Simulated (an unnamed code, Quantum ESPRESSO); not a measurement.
# Rh(100), 7 layers: vacuum level and surface dipole, part 2 of 5

Wanted: work functions and the surface dipole of Rh(100), 7 layers at several levels, with their cost.

Quantum ESPRESSO 7.5; plane-wave DFT, PBE, GBRV ultrasoft pseudopotentials; geometry and cross-check by the unnamed code with PAW datasets.

So far. Step 2 (Relaxation with the unnamed code): The relaxation lowers the energy by 3 meV an atom. Held were the atoms numbered 3, 4 and 5; the forces quoted are those on the free ones.

### 3. Self-consistent run

One self-consistent run gives the Fermi level and the density from which pp.x builds the potential.

Level of this step: plane-wave DFT, PBE, GBRV ultrasoft pseudopotentials (Quantum ESPRESSO 7.5).

scf.in reads:

```
&control
  prefix = 'scf'
  outdir = './out'
  pseudo_dir = './pseudo'
  calculation = 'scf'
  tprnfor = .true.
/
&system
  ibrav = 0
  nat = 7
  ntyp = 1
  ecutwfc = 40
  ecutrho = 200
  occupations = 'smearing'
  smearing = 'mv'
  degauss = 0.02
/
&electrons
  conv_thr = 1e-07
  mixing_beta = 0.4
  electron_maxstep = 120
  mixing_mode = 'local-TF'
/
ATOMIC_SPECIES
  Rh  102.9055  rh_pbe_v1.4.uspp.F.UPF
CELL_PARAMETERS angstrom
  2.68700576850000 0.00000000000000 0.00000000000000
  0.00000000000000 2.68700576850000 0.00000000000000
  0.00000000000000 0.00000000000000 27.40000000000000
ATOMIC_POSITIONS crystal
  Rh  -0.000000000000 0.000000000000 0.292134317608
  Rh  0.500000000000 0.500000000000 0.359815277096
  Rh  0.000000000000 0.000000000000 0.430656934300
  Rh  0.500000000000 0.500000000000 0.500000000000
  Rh  0.000000000000 0.000000000000 0.569343065700
  Rh  0.500000000000 0.500000000000 0.640184713142
  Rh  -0.000000000000 0.000000000000 0.707865662607
K_POINTS automatic
  10 10 1 0 0 0
```

Command:

```
$ OMP_NUM_THREADS=1 mpirun -n 4 pw.x -nk 4 -in scf.in > scf.out
```

Log:

```text
Program PWSCF v.7.5 starts
[citation notice left out]

     Parallel version (MPI & OpenMP), running on       4 processor cores
     Number of MPI processes:                 4
     Threads/MPI process:                     1

     MPI processes distributed on     1 nodes
[...]
Current dimensions of program PWSCF are:
     Max number of different atomic species (ntypx) = 10
     Max number of k-points (npk) =  40000
     Max angular momentum in pseudopotentials (lmaxx) =  4
     Message from routine setup:
     using ibrav=0 with symmetry is DISCOURAGED, use correct ibrav instead

     K-points division:     npool     =       4
     Subspace diagonalization in iterative solution of the eigenvalue problem:
     a serial algorithm will be used

     G-vector sticks info
     --------------------
     sticks:   dense  smooth     PW     G-vecs:    dense   smooth      PW
     Sum         421     333    101                63901    45685    8307

     Using Slab Decomposition

     bravais-lattice index     =            0
     lattice parameter (alat)  =       5.0777  a.u.
     unit-cell volume          =    1335.0095 (a.u.)^3
     number of atoms/cell      =            7
     number of atomic types    =            1
     number of electrons       =       105.00
     number of Kohn-Sham states=           64
     kinetic-energy cutoff     =      40.0000  Ry
     charge density cutoff     =     200.0000  Ry
     scf convergence threshold =      1.0E-07
     mixing beta               =       0.4000
     number of iterations used =            8  local-TF  mixing
     Exchange-correlation=  SLA  PW   PBX  PBC
                           (   1   4   3   4   0   0   0)

     celldm(1)=   5.077705  celldm(2)=   0.000000  celldm(3)=   0.000000
     celldm(4)=   0.000000  celldm(5)=   0.000000  celldm(6)=   0.000000

     crystal axes: (cart. coord. in units of alat)
               a(1) = (   1.000000   0.000000   0.000000 )
               a(2) = (   0.000000   1.000000   0.000000 )
               a(3) = (   0.000000   0.000000  10.197224 )

     reciprocal axes: (cart. coord. in units 2 pi/alat)
               b(1) = (  1.000000  0.000000  0.000000 )
               b(2) = (  0.000000  1.000000  0.000000 )
               b(3) = (  0.000000  0.000000  0.098066 )

     PseudoPot. # 1 for Rh read from file:
     ./pseudo/rh_pbe_v1.4.uspp.F.UPF
     Pseudo is Ultrasoft + core correction, Zval = 15.0
     Generated by new atomic code, or converted to UPF format
     Using radial grid of  969 points,  7 beta functions with:
                l(1) =   0
                l(2) =   0
                l(3) =   1
                l(4) =   1
                l(5) =   2
                l(6) =   2
                l(7) =   2
     Q(r) pseudized with  8 coefficients,  rinner =    1.200   1.200   1.200
                                                       1.200   1.200

     atomic species   valence    mass     pseudopotential
     Rh               15.00   102.90550     Rh( 1.00)

     16 Sym. Ops., with inversion, found

   Cartesian axes

     site n.     atom                  positions (alat units)
         1        Rh     tau(   1) = (   0.0000000   0.0000000   2.9789591  )
         2        Rh     tau(   2) = (   0.5000000   0.5000000   3.6691170  )
         3        Rh     tau(   3) = (   0.0000000   0.0000000   4.3915053  )
         4        Rh     tau(   4) = (   0.5000000   0.5000000   5.0986121  )
         5        Rh     tau(   5) = (   0.0000000   0.0000000   5.8057188  )
         6        Rh     tau(   6) = (   0.5000000   0.5000000   6.5281070  )
         7        Rh     tau(   7) = (   0.0000000   0.0000000   7.2182648  )

     number of k points=    21  Marzari-Vanderbilt smearing, width (Ry)=  0.0200
                       cart. coord. in units 2pi/alat
        k(    1) = (   0.0000000   0.0000000   0.0000000), wk =   0.0200000
        k(    2) = (   0.0000000   0.1000000   0.0000000), wk =   0.0800000
        k(    3) = (   0.0000000   0.2000000   0.0000000), wk =   0.0800000
        k(    4) = (   0.0000000   0.3000000   0.0000000), wk =   0.0800000
        k(    5) = (   0.0000000   0.4000000   0.0000000), wk =   0.0800000
        k(    6) = (   0.0000000  -0.5000000   0.0000000), wk =   0.0400000
        k(    7) = (   0.1000000   0.1000000   0.0000000), wk =   0.0800000
        k(    8) = (   0.1000000   0.2000000   0.0000000), wk =   0.1600000
        k(    9) = (   0.1000000   0.3000000   0.0000000), wk =   0.1600000
        k(   10) = (   0.1000000   0.4000000   0.0000000), wk =   0.1600000
[...]
k(   21) = (  -0.5000000  -0.5000000   0.0000000), wk =   0.0200000

     Dense  grid:    63901 G-vectors     FFT dimensions: (  24,  24, 240)

     Smooth grid:    45685 G-vectors     FFT dimensions: (  24,  24, 216)

     Initial potential from superposition of free atoms

     starting charge     101.4993, renormalised to     105.0000

     negative rho (up, down):  3.997E-01 0.000E+00
     Starting wfcs are   84 randomized atomic wfcs

     Self-consistent Calculation

     iteration #  1     ecut=    40.00 Ry     beta= 0.40
     Davidson diagonalization with overlap
     ethr =  1.00E-02,  avg # of iterations =  3.4

     negative rho (up, down):  4.074E-01 0.000E+00

     total energy              =   -1198.44648186 Ry
     estimated scf accuracy    <       5.44625647 Ry

     iteration #  2     ecut=    40.00 Ry     beta= 0.40
[...]
negative rho (up, down):  4.180E-01 0.000E+00

[...]
total energy              =   -1198.17059705 Ry
     estimated scf accuracy    <       1.32136979 Ry

     iteration #  3     ecut=    40.00 Ry     beta= 0.40
[...]
negative rho (up, down):  4.251E-01 0.000E+00

[...]
total energy              =   -1198.21160144 Ry
     estimated scf accuracy    <       0.27428130 Ry

     iteration #  4     ecut=    40.00 Ry     beta= 0.40
[...]
negative rho (up, down):  4.278E-01 0.000E+00

[...]
total energy              =   -1198.24816803 Ry
     estimated scf accuracy    <       0.07675983 Ry

     iteration #  5     ecut=    40.00 Ry     beta= 0.40
[...]
iteration #  7     ecut=    40.00 Ry     beta= 0.40
[...]
negative rho (up, down):  4.235E-01 0.000E+00

[...]
total energy              =   -1198.24894599 Ry
     estimated scf accuracy    <       0.00081003 Ry

     iteration #  8     ecut=    40.00 Ry     beta= 0.40
[...]
negative rho (up, down):  4.189E-01 0.000E+00

[...]
total energy              =   -1198.24863029 Ry
     estimated scf accuracy    <       0.00202219 Ry

     iteration #  9     ecut=    40.00 Ry     beta= 0.40
[...]
negative rho (up, down):  4.121E-01 0.000E+00

[...]
total energy              =   -1198.24821305 Ry
     estimated scf accuracy    <       0.00065761 Ry

     iteration # 10     ecut=    40.00 Ry     beta= 0.40
[...]
negative rho (up, down):  4.116E-01 0.000E+00

[...]
total energy              =   -1198.24828463 Ry
     estimated scf accuracy    <       0.00006899 Ry

     iteration # 11     ecut=    40.00 Ry     beta= 0.40
[...]
negative rho (up, down):  4.113E-01 0.000E+00

[...]
total energy              =   -1198.24829537 Ry
     estimated scf accuracy    <       0.00000667 Ry

     iteration # 12     ecut=    40.00 Ry     beta= 0.40
[...]
negative rho (up, down):  4.113E-01 0.000E+00

[...]
total energy              =   -1198.24829802 Ry
     estimated scf accuracy    <       0.00001141 Ry

     iteration # 13     ecut=    40.00 Ry     beta= 0.40
[...]
negative rho (up, down):  4.113E-01 0.000E+00

[...]
total energy              =   -1198.24829833 Ry
     estimated scf accuracy    <       0.00000030 Ry

     iteration # 14     ecut=    40.00 Ry     beta= 0.40
[...]
negative rho (up, down):  4.114E-01 0.000E+00

[...]
total energy              =   -1198.24829832 Ry
     estimated scf accuracy    <       0.00000014 Ry

     iteration # 15     ecut=    40.00 Ry     beta= 0.40
[...]
negative rho (up, down):  4.114E-01 0.000E+00

[...]
End of self-consistent calculation

          k = 0.0000 0.0000 0.0000 (  5665 PWs)   bands (ev):

   -39.2305 -39.1155 -38.9816 -38.8385 -38.8385 -38.8020 -38.7822 -38.7822
   -38.7433 -38.7433 -38.6596 -38.6596 -38.6496 -38.6098 -38.6098 -38.1774
   -38.1771 -38.1684 -38.1684 -38.1684 -38.1684   0.0948   0.8066   1.6329
     1.6993   1.9830   2.0085   2.3149   2.5915   2.6357   2.7240   3.3508
     4.0027   4.4620   4.6589   4.8873   4.8873   5.3003   5.3003   5.8656
     5.8656   5.9402   6.1143   6.5249   6.6714   6.6867   6.6867   6.8648
     6.9064   7.1153   7.3522   7.5834   7.5834   7.7302   8.0963   8.2781
     8.2781   8.3234   8.3760   8.4151   8.6667   8.6667   9.6949  10.5940

          k = 0.0000 0.1000 0.0000 (  5677 PWs)   bands (ev):

   -39.2156 -39.1152 -38.9982 -38.8657 -38.8567 -38.8300 -38.8085 -38.7758
   -38.7394 -38.7360 -38.7176 -38.6586 -38.6455 -38.6313 -38.6116 -38.2046
   -38.2045 -38.1729 -38.1727 -38.1663 -38.1663   0.3523   1.0364   1.8122
     1.8861   2.1691   2.1754   2.4989   2.7213   2.7999   2.9348   3.4920
     4.0818   4.4889   4.7855   4.8665   4.9595   5.1897   5.2905   5.3093
     5.7363   5.7797   6.3658   6.4036   6.4235   6.5348   6.7481   6.8087
     6.9583   6.9675   7.2418   7.3216   7.3914   7.7609   7.7848   7.9406
     7.9710   8.2365   8.2442   8.4945   8.6697   9.2734  10.6071  11.6586

          k = 0.0000 0.2000 0.0000 (  5650 PWs)   bands (ev):

   -39.1800 -39.1306 -39.0504 -38.9651 -38.9233 -38.8960 -38.8061 -38.7925
   -38.7744 -38.7580 -38.7289 -38.6919 -38.6568 -38.6457 -38.6183 -38.2935
   -38.2935 -38.1659 -38.1659 -38.1608 -38.1608   1.0408   1.5702   2.1579
     2.1835   2.4130   2.7727   2.8993   2.9075   3.1556   3.6630   4.2110
     4.4272   4.4690   4.9001   5.0339   5.0511   5.0701   5.1399   5.1596
     5.2863   5.5546   5.7190   5.9495   6.2186   6.4029   6.4074   6.5508
     6.8187   6.8932   6.9803   7.0100   7.0850   7.5783   7.5882   7.7613
     8.0627   8.3765   8.5157   8.5626   8.8525  10.4718  11.9600  13.3458

          k = 0.0000 0.3000 0.0000 (  5686 PWs)   bands (ev):

   -39.1911 -39.1836 -39.0985 -39.0784 -38.9975 -38.9952 -38.8770 -38.8011
   -38.7720 -38.7336 -38.7158 -38.7120 -38.6829 -38.6572 -38.6314 -38.3955
   -38.3951 -38.1606 -38.1605 -38.1541 -38.1540   1.8517   1.9436   2.1659
     2.4556   2.5868   3.0172   3.0273   3.5710   3.8669   4.2724   4.3497
     4.7360   4.9126   5.0589   5.1296   5.1359   5.1370   5.2253   5.2690
     5.4463   5.5078   5.5372   5.5868   5.9210   5.9960   6.1074   6.1394
     6.6228   6.8217   7.3351   7.3539   7.4328   7.6160   7.7507   8.1859
     8.1863   8.2155   8.4348   8.4458   9.7895  11.5543  13.1668  14.4028

          k = 0.0000 0.4000 0.0000 (  5704 PWs)   bands (ev):

   -39.2643 -39.2441 -39.1671 -39.1549 -39.0971 -38.9843 -38.8954 -38.8211
   -38.7359 -38.7278 -38.7264 -38.7092 -38.7042 -38.6620 -38.6513 -38.4689
   -38.4688 -38.1578 -38.1578 -38.1486 -38.1486   1.9271   1.9284   2.3639
     2.3831   2.8410   3.1245   3.4011   4.0809   4.1290   4.3213   4.4672
     4.6959   4.7523   4.9015   4.9173   4.9768   5.0561   5.2897   5.2910
     5.3030   5.4701   5.7470   5.8254   6.0717   6.3196   6.3303   6.7679
     7.2715   7.4106   7.4283   7.6851   7.9936   8.1648   8.1733   8.3078
     8.3808   8.5570   8.8866   8.9747  10.4178  11.9236  12.8150  14.0602

          k = 0.0000-0.5000 0.0000 (  5714 PWs)   bands (ev):

   -39.2953 -39.2707 -39.2049 -39.1734 -39.1500 -38.9581 -38.8983 -38.8285
   -38.7511 -38.7320 -38.7168 -38.6963 -38.6963 -38.6677 -38.6674 -38.4952
   -38.4940 -38.1571 -38.1570 -38.1466 -38.1465   1.8567   1.8706   2.3456
     2.3705   2.9534   3.1079   3.7338   4.1390   4.3300   4.4477   4.4669
     4.5699   4.5772   4.8008   4.8278   4.8337   5.0826   5.1733   5.2317
     5.2758   5.5905   5.6814   5.8074   6.1952   6.3670   6.8494   6.9670
     7.3663   7.5453   7.6255   7.9358   8.1529   8.2085   8.2540   8.3492
     8.9330   9.5955   9.9567  10.4585  10.5723  10.8057  10.8185  13.5613

[...]
the Fermi energy is     7.8005 ev

!    total energy              =   -1198.24829831 Ry
     estimated scf accuracy    <       0.00000003 Ry
     smearing contrib. (-TS)   =       0.00116629 Ry
     internal energy E=F+TS    =   -1198.24946459 Ry

     The total energy is F=E-TS. E is the sum of the following terms:
     one-electron contribution =  -12518.43597540 Ry
     hartree contribution      =    6302.89158194 Ry
     xc contribution           =    -209.49600591 Ry
     ewald contribution        =    5226.79093478 Ry

     convergence has been achieved in  15 iterations

     negative rho (up, down):  4.114E-01 0.000E+00

     Forces acting on atoms (cartesian axes, Ry/au):

     atom    1 type  1   force =     0.00000000    0.00000000    0.00090422
     atom    2 type  1   force =     0.00000000    0.00000000   -0.00090972
     atom    3 type  1   force =     0.00000000    0.00000000   -0.01266253
     atom    4 type  1   force =     0.00000000    0.00000000    0.00000000
     atom    5 type  1   force =     0.00000000    0.00000000    0.01266253
     atom    6 type  1   force =     0.00000000    0.00000000    0.00090972
     atom    7 type  1   force =     0.00000000    0.00000000   -0.00090422

     Total force =     0.017999     Total SCF correction =     0.001184

[...]
=------------------------------------------------------------------------------=
   JOB DONE.
=------------------------------------------------------------------------------=
```

This step gave:

| Quantity | Value |
| --- | --- |
| free energy | -16302.9986 eV |
| Fermi energy | 7.801 eV |

The run needed 15 iterations to bring the estimated error under 1e-07 Ry; the largest force on any atom, held or free, is 0.33 eV/Å.

### 4. Electrostatic potential

plot_num = 11 writes the bare and Hartree potential. It leaves out exchange and correlation, which fade slowly, so it flattens close to the surface.

pot.in reads:

```
&inputpp
  prefix = 'scf'
  outdir = './out'
  filplot = 'pot.dat'
  plot_num = 11
/
```

Command:

```
$ OMP_NUM_THREADS=1 mpirun -n 4 pp.x -in pot.in > pot.out
```

Log:

```text
[banner, memory and clock lines left out]
Program POST-PROC v.7.5 starts

          URL

     ./out/scf.save/

     IMPORTANT: XC functional enforced from input :
     Exchange-correlation= PBE
                           (   1   4   3   4   0   0   0)
     Any further DFT definition will be discarded
     Please, verify this is what you really want

     negative rho (up, down):  4.114E-01 0.000E+00

     Calling punch_plot, plot_num =  11
     Writing data to file  pot.dat
     Message from routine chdens:
     namelist plot not found or invalid, exiting
```

This step gave:

* work function of the upper face: 5.081 eV
* slope of the potential above: 2.42e-4 eV/Å
* upper vacuum line continued to the top atoms, over the Fermi level: 5.079 eV
* work function of the lower face: 5.081 eV
* slope of the potential below: -2.03e-4 eV/Å
* lower vacuum line continued to the bottom atoms, over the Fermi level: 5.080 eV

The potential energy, planar mean oscillates, so the rows of the table below give means over windows of 1.94 Å about each position, cut where the curve ends. Its maxima inside the range that stand out by 2 % of the span (Å: eV): 8.9: -3.71, 10.8: -2.79, 12.8: -3.43, 14.6: -3.43, 16.6: -2.79, 18.5: -3.71. Its minima: 8.0: -15.7, 9.8: -15.9, 11.8: -15.9, 13.7: -16.1, 15.6: -15.9, 17.6: -15.9, 19.4: -15.7.

Electrostatic potential energy of an electron; zero at the Fermi level. Potential energy, planar mean against z; means over each step:

z (Å), potential energy, planar mean (eV) and a bar from the least value:
```
     0.97        5.1 ##############################
     2.91        5.1 ##############################
     4.85        5.0 ##############################
     6.79        0.0 ####################
     8.73      -10.2 
    10.67       -9.7 #
    12.61      -10.1 
    14.55      -10.1 
    16.49       -9.7 #
    18.43      -10.3 
    20.37       -2.5 ###############
    22.31        5.0 ##############################
    24.25        5.1 ##############################
    26.19        5.1 ##############################
```

Electrostatic potential energy in the ca plane at fractional y = 0.000, with atoms of Rh within 0.2 Å of it. With pseudopotentials it is smooth inside the atoms' cores, unlike the true potential.

Values in eV, 5 rows by 16 columns, each cell a mean:
```
-23   2  -8 -47 -14   2 -16 -46  -7   2 -25 -41  -1   5   5   5
 -6   0  -1 -15  -3   0  -3 -15  -1   0  -6 -12   3   5   5   5
  0  -1   1  -3   0  -1   0  -3   1  -1  -1  -2   4   5   5   5
-12   1  -3 -28  -7   1  -8 -28  -3   1 -13 -24   1   5   5   5
-28   2 -10 -52 -18   2 -20 -52  -9   2 -30 -46  -2   5   5   5
```
Columns run along c (16.0 Å, from fractional 0.31 to 0.89 of the cell; values clipped at the 3rd and 97th percentile), rows up along a (2.7 Å). Atoms in or near the plane, at fractional coordinates: Rh at (0.43, 0.00), Rh at (0.57, 0.00), Rh at (0.71, 0.00).

The vacuum is flat to 0.2 meV/Å, so its level is well defined. Inside the slab the curve depends on the local part of the pseudopotentials; only the vacuum level has a meaning of its own.

### 5. Planar and running averages

A running mean over one period damps the atomic wiggles and leaves the mean of this pseudopotential's potential.

avg.in reads:

```
1
pot.dat
1.0
577
3
3.5904796368
```

Command:

```
$ OMP_NUM_THREADS=1 average.x < avg.in > avg.out
```

Log:

```text
[banner, memory and clock lines left out]
Program AVERAGE v.7.5 starts

          URL

     Reading header from file  pot.dat
     Reading data from file  pot.dat
     Output written to file avg.dat

[...]
```

Read from the output:

| Property | Result |
| --- | --- |
| average.x's running mean inside the slab, on the run's own zero | -2.099 eV |
| mean potential by an exact Fourier window inside the slab, on the run's own zero | -2.099 eV |

The potential energy (planar mean) oscillates, so the rows of the table below give means over windows of 1.9 Å about each position, cut where the curve ends. Its maxima inside the range that stand out by 2 % of the span (Å: eV): 8.9: -3.68, 10.8: -2.78, 12.8: -3.39, 14.7: -3.39, 16.6: -2.78, 18.5: -3.79. Its minima: 8.0: -15.7, 9.9: -16.0, 11.8: -16.0, 13.7: -16.1, 15.6: -16.0, 17.6: -16.0, 19.4: -15.7.

Electrostatic potential energy of an electron; zero at the Fermi level; window 1.9000 Å. Potential energy against z; means over each step:

```csv
z (Å),planar mean (eV),running mean (eV)
0.95,5.08,5.08
2.85,5.08,5.08
4.75,5.05,5.02
6.65,1.33,0.169
8.55,-10.0,-9.70
10.45,-9.64,-9.75
12.35,-9.99,-9.96
14.25,-10.0,-10.0
16.15,-9.67,-9.73
18.05,-10.2,-10.0
19.95,-6.55,-5.35
21.85,4.87,4.57
23.75,5.08,5.08
25.65,5.08,5.08
```

Where the running mean is not flat inside, average.x's window, rounded to the grid, doesn't match the spacings there.

(Continued in part 3 of 5.)

[Logs are printed without paths, hosts, clocks, repeated set-up lines and the standing remarks that a program may print on its own settings, such as how far it seeks lower states.]

[Hosts, paths, dates, database ids (printed as entryN), source tags and the programs' standing remarks are cut or masked in the printed files.]

[Maps of the electrostatic potential energy from the unnamed code leave out the sawtooth potential of an applied field or a dipole correction, so their vacuum need not be flat; planar profiles and work functions include it.]
